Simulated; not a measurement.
# Li2TeH2O (built on the sites of a database entry of LiHO): a soft mode frozen in, part 3 of 4

Which phase does Li2TeH2O (built on the sites of a database entry of LiHO) fall into along its unstable mode, and how much energy does it gain?

DFT PBEsol, scalar-relativistic, plane waves, PAW.

So far. Step 4 (The mode frozen in, largest atomic shift 0.32 Å): The run ends at a pressure of -0.37 GPa, with forces up to 0.37 eV/Å. Step 5 (Energy along the mode, all amplitudes (two of the runs …): The lowest of the steps tried is at 0.32 Å, 1.53 meV/atom below the parent; the bottom of the well need not coincide with a step.

The structure was built from a prototype and need not be the compound's stable phase.

## 6. Relaxing from the distorted cell (continued)

Relaxation path (22 of 38):

| step | energy less that of the first step (eV) | largest force component (eV/Å) | pressure (GPa) | volume (Å³) |
| --- | --- | --- | --- | --- |
| 1 | 0.0000 | 0.3264 | -0.37 | 77.13 |
| 3 | -0.0372 | 0.0799 | -0.06 | 77.47 |
| 5 | -0.0989 | 0.5575 | -0.63 | 78.66 |
| 6 | -0.1702 | 0.3081 | -0.22 | 78.63 |
| 8 | -0.3245 | 0.3836 | 0.33 | 78.12 |
| 10 | -0.4059 | 0.4335 | -0.45 | 77.50 |
| 12 | -0.4736 | 0.5423 | 0.28 | 76.59 |
| 13 | -0.5399 | 0.7352 | -0.13 | 77.15 |
| 15 | -0.5505 | 0.0547 | 0.06 | 77.21 |
| 17 | -0.5514 | 0.0407 | 0.03 | 77.43 |
| 19 | -0.5537 | 0.1929 | -0.33 | 77.30 |
| 20 | -0.5555 | 0.0357 | -0.01 | 77.33 |
| 22 | -0.5629 | 0.1919 | -0.22 | 77.12 |
| 24 | -0.5691 | 0.0105 | -0.03 | 77.19 |
| 26 | -0.5693 | 0.0284 | -0.01 | 77.13 |
| 27 | -0.5694 | 0.0029 | 0.01 | 77.13 |
| 29* | -0.5813 | 0.0152 | 0.18 | 77.13 |
| 31 | -0.5777 | 0.1857 | 0.12 | 78.38 |
| 33 | -0.5832 | 0.0007 | 0.01 | 77.97 |
| 34 | -0.5832 | 0.0024 | 0.00 | 78.00 |
| 36* | -0.5845 | 0.0013 | 0.00 | 78.00 |
| 38* | -0.5845 | 0.0007 | 0.00 | 78.05 |

Relaxation steps marked * repeat the geometry before them on a plane-wave basis chosen anew for their cell, so energy and pressure can jump there. Other such steps can lie between the rows shown. Relaxation steps 19, 31 were tried and not accepted.

| cell as run | before | after | change |
| --- | --- | --- | --- |
| a (Å) | 4.245 | 4.100 | -3.4 % |
| b (Å) | 4.245 | 3.952 | -6.9 % |
| c (Å) | 4.281 | 4.818 | +12.6 % |
| α (°) | 90.00 | 90.22 | +0.2 % |
| β (°) | 90.00 | 89.10 | -1.0 % |
| γ (°) | 90.00 | 91.13 | +1.3 % |
| volume (Å³/atom) | 12.85 | 13.01 | +1.2 % |

The atoms that moved most (Å, as changes of fractional coordinates times the final cell):

| atom | dx | dy | dz | length |
| --- | --- | --- | --- | --- |
| H4 | -0.350 | -1.105 | 1.635 | 2.004 |
| H3 | 0.059 | 0.276 | -0.434 | 0.518 |
| Te6 | 0.131 | 0.219 | -0.382 | 0.459 |
| Li1 | 0.041 | 0.222 | -0.344 | 0.411 |
| O5 | 0.059 | 0.219 | -0.309 | 0.383 |
| Li2 | 0.060 | 0.168 | -0.167 | 0.245 |

Final coordinates:

```xyz
6
Lattice="4.0993 -0.0396 0.0347 -0.0396 3.9521 -0.0083 0.0350 -0.0083 4.8182" Properties=species:S:1:pos:R:3 pbc="T T T"
Li    0.0424    0.2049    0.3617
Li    2.0811    2.1196    0.5522
H     0.0252    2.2156    1.7198
H     1.5107   -1.3509    3.2084
O     0.0352    2.1802    0.7400
Te    2.2105    0.1981    3.0924
```

This step gave:

- pressure: 6.30e-4 GPa
- gap on the k-mesh: 1.323 eV
- volume per atom: 13.01 Å³

The distorted start has space group P1; the relaxation ends in P1.

## 7. The new phase in its own primitive cell

The relaxed structure is symmetrised, reduced to its primitive cell and relaxed tightly, as its phonons need.

File input.yaml:

```yaml
crystal:
  lattice:
    - [3.9523047699, 0.0, 0.0]
    - [0.0807670642, 4.0988638186, 0.0]
    - [0.0187622216, 0.0755251603, 4.8177481863]
  atoms:
    - { symbol: Li, position: [0.9478980988, 0.0102088763, 0.0750849674] }
    - { symbol: Li, position: [0.4583175399, 0.5119512689, 0.1118389915] }
    - { symbol: H, position: [0.4385439436, 0.0085127316, 0.3578380724] }
    - { symbol: H, position: [0.3368045253, 0.3596001072, 0.6627218385] }
    - { symbol: O, position: [0.4478934498, 0.0125911928, 0.1544479102] }
    - { symbol: Te, position: [0.943168251, 0.5343305831, 0.63806822] }
kpoints:
  mp_grid: { grid: [6, 6, 6] }
hamiltonian:
  xc: pbesol
scf:
  occupations: { method: fixed }
output:
  forces: true
  stress: true
  eigenvalues: true
relax:
  adjacent_minimum: "off"
  f_tol: 0.001
  max_steps: 60
  cell: { stress_tol: 0.01 }
```

The run is started by

```
dft run input.yaml --threads 8 --pin off --max-ram 14336MiB --backend cpu --events-out ev --progress --plain --runs-dir out
```

Numbers of over 12 decimals in the logs are rounded to 6 here.

What it wrote:

```text
[...]
Crystal: 6 atoms, lattice volume = 78.047 Å³
Basis set: ecut = 420 eV, 1537 PW (Γ), exchange–correlation on 54×60×72 points (8 copies of the dense FFT grid, shifted against one another)
Bands: 21, of which v1, the nominal top of the filled ones, is band 15 counted from 1 (14 counted from 0)
Symmetry: 1 space group operations
[...]
k-points: 112 of 216 (time reversal used)
[...]
- [3.962490, 0.00113551, 0.000995873]
    - [0.082153, 4.095844, 0.000805988]
    - [0.020046, 0.076398, 4.813937]
  atoms:
    - { symbol: Li, position: [0.948777, 0.010592, 0.076343] }
    - { symbol: Li, position: [0.459461, 0.512558, 0.110870] }
    - { symbol: H, position: [0.438725, 0.00901859, 0.357707] }
    - { symbol: H, position: [0.333237, 0.356269, 0.663272] }
    - { symbol: O, position: [0.448801, 0.013170, 0.154178] }
    - { symbol: Te, position: [0.943624, 0.535587, 0.637630] }
[key lines of the parts left out:]
SCF converged after 6 iterations
Free energy (F): -7902.755259 eV
Fermi energy:    4.778706 eV
P = ⅓ Tr σ = -0.0005 GPa (-0.005 kbar)
```

The job ended after 9.2 s (8 threads of AMD EPYC 9R45, shared host; peak memory 0.71 GiB; 65 s of CPU time).

The steps of the relaxation:

| step | energy less that of the first step (eV) | largest force component (eV/Å) | pressure (GPa) | volume (Å³) |
| --- | --- | --- | --- | --- |
| 1 | 0.0000 | 0.0239 | 0.02 | 78.05 |
| 2 | 0.0001 | 0.0049 | 0.00 | 78.17 |
| 3 | 0.0001 | 0.0049 | -0.01 | 78.21 |
| 4 | 0.0000 | 0.0178 | -0.01 | 78.19 |
| 5 | 0.0000 | 0.0085 | 0.00 | 78.15 |
| 6 | 0.0000 | 0.0021 | 0.00 | 78.15 |
| 7 | 0.0000 | 0.0007 | 0.00 | 78.15 |
| 8* | -0.0002 | 0.0006 | 0.00 | 78.15 |
| 9 | -0.0002 | 0.0013 | 0.00 | 78.13 |
| 10 | -0.0002 | 0.0002 | 0.00 | 78.13 |
| 11* | -0.0002 | 0.0002 | 0.00 | 78.13 |

Relaxation steps marked * repeat the geometry before them on a plane-wave basis chosen anew for their cell, so energy and pressure can jump there.

| cell as run | before | after | change |
| --- | --- | --- | --- |
| a (Å) | 3.952 | 3.962 | +0.3 % |
| b (Å) | 4.100 | 4.097 | -0.1 % |
| c (Å) | 4.818 | 4.815 | -0.1 % |
| α (°) | 89.10 | 89.07 | -0.0 % |
| β (°) | 89.78 | 89.75 | -0.0 % |
| γ (°) | 88.87 | 88.83 | -0.0 % |
| volume (Å³/atom) | 13.01 | 13.02 | +0.1 % |

The atoms that moved most (Å, as changes of fractional coordinates times the final cell):

| atom | dx | dy | dz | length |
| --- | --- | --- | --- | --- |
| H4 | -0.014 | -0.014 | 0.003 | 0.020 |
| Li1 | 0.004 | 0.002 | 0.006 | 0.007 |
| Li2 | 0.005 | 0.002 | -0.005 | 0.007 |
| Te6 | 0.002 | 0.005 | -0.002 | 0.006 |

The relaxed structure:

```cif
data_structure
_symmetry_space_group_name_H-M 'P 1'
_symmetry_Int_Tables_number 1
_cell_length_a 3.9625
_cell_length_b 4.0967
_cell_length_c 4.8146
_cell_angle_alpha 89.075
_cell_angle_beta 89.747
_cell_angle_gamma 88.835
_cell_volume 78.13
loop_
_atom_site_label
_atom_site_type_symbol
_atom_site_fract_x
_atom_site_fract_y
_atom_site_fract_z
_atom_site_occupancy
Li1 Li 0.94878 0.01059 0.07634 1
Li2 Li 0.45946 0.51256 0.11087 1
H3 H 0.43873 0.00902 0.35771 1
H4 H 0.33324 0.35627 0.66327 1
O5 O 0.44880 0.01317 0.15418 1
Te6 Te 0.94362 0.53559 0.63763 1
```

Numbers from this step:

- pressure: -4.75e-4 GPa
- gap on the k-mesh: 1.306 eV
- volume per atom: 13.02 Å³
- direct gap on mesh: 1.868 eV

The largest force component left is 0.20 meV/Å and the pressure is 0.000 GPa, within the tolerances set. The cell now holds 13.02 Å³/atom.

## 8. Modes of the new phase, k-mesh 6×6×6, occupations fixed

A relaxed structure may still be a saddle point, so its zone-centre modes are computed. The response to a homogeneous field gives the Born charges and the dielectric tensor, and its change with displacement the Raman tensors.

File input.yaml:

```yaml
crystal:
  lattice:
    - [3.9624903323, 0.0011355052, 0.0009958726]
    - [0.0821528225, 4.0958444639, 0.0008059881]
    - [0.0200462133, 0.0763979159, 4.8139368562]
  atoms:
    - { symbol: Li, position: [0.9487772708, 0.0105924323, 0.0763426446] }
    - { symbol: Li, position: [0.4594611878, 0.51255824, 0.1108704529] }
    - { symbol: H, position: [0.4387253473, 0.0090185935, 0.357707302] }
    - { symbol: H, position: [0.333237228, 0.3562687185, 0.6632719755] }
    - { symbol: O, position: [0.4488006375, 0.0131696293, 0.1541775377] }
    - { symbol: Te, position: [0.9436241371, 0.5355871462, 0.6376300872] }
kpoints:
  mp_grid: { grid: [6, 6, 6] }
hamiltonian:
  xc: pbesol
scf:
  occupations: { method: fixed }
output:
  eigenvalues: true
phonons:
  method: dfpt
  dielectric: true
  rigid_motions: translations
  raman: true
```

What it wrote:

```text
[...]
Crystal: 6 atoms, lattice volume = 78.128 Å³
Basis set: ecut = 420 eV, 1537 PW (Γ), exchange–correlation on 54×60×72 points (8 copies of the dense FFT grid, shifted against one another)
Bands: 21, of which v1, the nominal top of the filled ones, is band 15 counted from 1 (14 counted from 0)
Symmetry: 1 space group operations
k-points: 112 of 216 (time reversal used)
[...]
SCF iter   1: F=—  HF=-7902.764733 eV  |F-HF|=—  |Δ(HF+E_count)|=         —  Δρ=6.84e-3  dr2=2.91e-2  ethr=1.77e-3  ⟨swp⟩=4.9  Hψ=10146  notcnv=0  defer=421
[...]
SCF iter   9: F=-7902.755259 eV  HF=-7902.755259 eV  |F-HF|=2.00e-11  |Δ(HF+E_count)|=  5.06e-10  Δρ=2.71e-7  dr2=6.12e-11  ethr=1.00e-12  ⟨swp⟩=12.3  Hψ=17685  notcnv=0
SCF 1 converged in 9 iterations: F = -7902.755259 eV  dr2 = 6.12e-11
[...]
Bands: 16, of which v1, the nominal top of the filled ones, is band 15 counted from 1 (14 counted from 0)
k-points: 1176
[...]
Eigensolver: Dense (1176 Hₖ)
SCF iter   1: F=—  HF=-7902.760895 eV  |F-HF|=—  |Δ(HF+E_count)|=         —  Δρ=3.57e-4  dr2=3.44e-5  ethr=1.00e-1
[...]
SCF iter   7: F=-7902.760896 eV  HF=-7902.760896 eV  |F-HF|=3.64e-12  |Δ(HF+E_count)|=  2.36e-10  Δρ=1.38e-7  dr2=2.40e-11  ethr=2.31e-12
SCF 1 converged in 7 iterations: F = -7902.760896 eV  dr2 = 2.40e-11
[...]
WARN: field response: the Raman tensors and χ⁽²⁾ stand inside a basis, whose 14×14×12 points do not settle the susceptibility there: take them as unconverged, whatever they are read to err by, and compare with a denser kpoints.mp_grid
WARN: field response: inside a basis, on 14×14×12 points, no mesh in reach settles it: take ε∞, Z* and everything formed from them with what they may err, as stated (eps_inf_uncertainty, zstar_uncertainty_e), and compare with field_mesh: kpoints on a denser kpoints.mp_grid
WARN: field response: ε∞ stands inside a basis, on 14×14×12 points; the force constants stand on the 6×6×6 k-mesh, whose period is 9.78 times the interband length at k = (0.0000, 0.0000, 0.0000), direct gap 1.868 eV, under 14: take them and everything formed from them as unconverged, and compare with a denser kpoints.mp_grid
SCF converged after 9 iterations
Free energy (F): -7902.755259 eV
[...]
Internal energy: -7902.755259 eV  (E = F + TS)
E sigma→0 (E₀):  -7902.755259 eV
Fermi energy:    4.778705 eV
[...]
--- Band table (eV; the first three rows and the last of 112) ---
  k-point 0: bands = [... 11 lower, 1.1818, 2.2295, 3.1243, 4.7188, 6.5867, 7.6844, 8.9828, 12.7900, ... 2 higher]
  k-point 1: bands = [... 11 lower, 1.2096, 2.1280, 2.7392, 4.6890, 6.6830, 8.3863, 9.0839, 12.2216, ... 2 higher]
  k-point 2: bands = [... 11 lower, 1.2708, 1.8354, 2.1424, 4.6266, 6.8853, 9.1157, 10.2209, 11.6345, ... 2 higher]
  k-point 111: bands = [... 11 lower, 1.3641, 1.4080, 2.2589, 2.4194, 7.2003, 9.8197, 10.5240, 11.2490, ... 2 higher]
--- Phonons (Γ-DFPT): 18 representative perturbations + reference, on 112 of 216 k-points (Σ response iterations 69) ---
  k mesh reduced under 1 symmetry operation, with k and −k counted as one. Each operation leaves every solved perturbation unchanged. A smaller set is not used because the run's symmetry group and k mesh have no further operation
  ASR residual: 9.323e-5 → 0.000e0 eV/Å²; symmetrization residual: 1.595e-6 eV/Å²
  ASR residual per site (eV/Å²): 7.47e-5 3.15e-5 7.38e-5 4.70e-5 7.58e-5 9.32e-5
[...]
ε∞ (high-frequency dielectric tensor):
        6.808925     0.101625    -0.012663
        0.101625     4.207041    -0.018539
       -0.012663    -0.018539     4.437490
  ε⁰ (static dielectric tensor: ions relaxed, cell fixed):
       13.589690    -0.256846     0.278773
       -0.256846     9.465716    -0.530769
        0.278773    -0.530769    11.187463
  ε⁰ − ε∞ (ionic part):
        6.780766    -0.358471     0.291436
       -0.358471     5.258675    -0.512230
        0.291436    -0.512230     6.749973
  softest optical mode at Γ: 107.89 cm⁻¹; the repairs (sum rule, projections) moved no ω² at Γ by more than (5.50 cm⁻¹)²
  Born effective charges Z* (e; rows j = field, columns β = displacement):
    site 0:
         0.87923   -0.01153    0.01459
        -0.02129    1.19300   -0.03289
        -0.00422   -0.02765    1.42904
    site 1:
         1.23281   -0.00030    0.01415
         0.00935    0.90646    0.01129
         0.00312    0.01257    1.49782
    site 2:
         0.57980    0.02920   -0.07771
         0.04696    0.53959    0.01317
        -0.03032   -0.00205    0.11826
    site 3:
         0.81001   -0.18185   -0.01207
         0.14443   -0.18772    0.00272
        -0.01901   -0.00789   -0.04008
    site 4:
        -1.77934   -0.05796    0.04461
        -0.06018   -1.79522    0.03729
         0.02408    0.04000   -1.69837
    site 5:
        -1.72250    0.22243    0.01643
        -0.11927   -0.65610   -0.03158
         0.02636   -0.01499   -1.30667
  Z* charge neutrality: 6.649e-3 e pre-enforcement
  solved inside a basis spanned on kpoints, on 14×14×12 k-points transformed towards the longest dipole, which do not settle them: ε∞ is read to err by 2.1e0, Z* by 2.3e0 e (field_mesh: kpoints solves on kpoints); Z* is corrected for what the basis lacks
  Raman tensors (in the event stream and the table raman_tensors.tsv): an entry may err by 1.4e0 Å², one of the second-order susceptibility by 3.0e0 pm/V (basis, points and sum rule); their sum over the sites missed zero by 2.549e-4 Å² ahead of its enforcement
  optical modes at Γ without the LO–TO term, one row a degenerate level:
      ω (cm⁻¹)  modes    IR ((D/Å)²/amu)  static Raman (Å⁴/amu)  depolarisation
        107.89      1             1.3500                39.4944           0.421
        122.18      1             0.8826                 4.1985           0.581
        163.02      1             1.7767                15.7393           0.089
        194.02      1             0.4527                31.8460           0.542
        274.35      1             4.2774                44.8158           0.299
        297.43      1            11.3273                93.5498           0.251
        307.76      1            12.2526               353.9675           0.221
        338.46      1             4.4513              5976.0223           0.387
        364.04      1             1.5697              2161.0529           0.385
        414.25      1             4.6482               150.9115           0.364
        479.27      1             0.2180              1153.9828           0.358
        604.17      1             8.5515                65.8211           0.656
        724.19      1             6.7222                43.4472           0.750
       1790.59      1            15.9148            117459.1669           0.302
       3568.92      1             1.2919              3657.7128           0.031
  optical modes at Γ + LO–TO along q̂ = [1.0000, 0.0000, 0.0000]:
      ω (cm⁻¹)  modes    IR ((D/Å)²/amu)  static Raman (Å⁴/amu)  depolarisation
        116.87      1             0.8236                97.1509           0.407
        127.53      1             0.5469               148.8700           0.363
        163.21      1             1.7817                22.0872           0.009
        194.28      1             0.4119                14.7701           0.636
        289.83      1             2.4900              1291.8274           0.340
        297.62      1            10.9900               292.8451           0.282
        310.02      1            12.4872                42.6268           0.739
        348.41      1             2.8088              2454.9434           0.393
        368.08      1             1.1837              3296.2632           0.390
        439.14      1             5.4775               211.6668           0.300
        479.65      1             0.2876              1029.2960           0.362
        632.21      1            11.3988               334.7020           0.351
        726.62      1             6.9224                55.2770           0.289
       1807.68      1            16.7785            100799.1381           0.299
       3569.06      1             1.2983              3929.3747           0.034
  optical modes at Γ + LO–TO along q̂ = [0.0000, 1.0000, 0.0000]:
      ω (cm⁻¹)  modes    IR ((D/Å)²/amu)  static Raman (Å⁴/amu)  depolarisation
        109.41      1             1.3411                42.4953           0.430
        131.25      1             0.2485                 4.1391           0.749
        163.02      1             1.7774                15.8019           0.091
        194.12      1             0.4481                33.7472           0.549
        275.14      1             3.9808                60.1079           0.322
        304.75      1            14.8753               337.8508           0.203
        332.66      1             2.4282              3807.6436           0.385
        356.57      1             2.5579              4404.8130           0.381
        402.54      1             7.2124                26.2556           0.730
        416.40      1             5.0184               160.1527           0.302
[...]
optical modes at Γ + LO–TO along q̂ = [0.0000, 0.0000, 1.0000]:
      ω (cm⁻¹)  modes    IR ((D/Å)²/amu)  static Raman (Å⁴/amu)  depolarisation
[...]
197.36      1             0.1426                26.9197           0.540
        274.44      1             4.1474                51.5840           0.283
        300.74      1             9.2243                 3.8966           0.725
        335.31      1             3.3953              6442.2450           0.370
        363.72      1             1.5507              1885.3173           0.378
        414.09      1             4.6184               193.7477           0.385
        443.91      1            15.2040               482.5761           0.521
        483.23      1             2.4507               881.3105           0.329
        604.28      1             8.5744                66.1403           0.657
        724.19      1             6.7220                43.4773           0.750
       1790.60      1            15.9153            117475.2369           0.302
       3569.83      1             1.3108              3607.9062           0.030
```

Run time: 7.6 min. Hardware: 8 threads; peak memory 9 GiB; 56 min of CPU time.

Numbers from this step:

```yaml
sum_rule_residual_before_enforcement: 9.32e-5 eV/Å²
miss_of_the_charge_sum_rule: 0.006649 e
estimated_error_of_the_dielectric_tensor: 2.111
estimated_error_of_the_born_charges: 2.268 e
point_group: 1
highest_optical_mode_at_the_zone_centre_no_lo_to_term: 3569 cm⁻¹
lowest_optical_zone_centre_mode: 107.9 cm⁻¹
mean_high_frequency_dielectric_constant: 5.151
largest_born_charge_third_of_the_trace: -1.758 e
mean_static_dielectric_constant: 11.41
top_of_the_zone_centre_spectrum_with_the_field: 3570 cm⁻¹
```

(Continued in part 4 of 4.)

[Logs are printed without paths, hosts, clocks, repeated set-up lines and the standing remarks that a program may print on its own settings, such as how far it seeks lower states.]

[Hosts, paths, dates, database ids (printed as entryN), source tags and the programs' standing remarks are cut or masked in the printed files.]
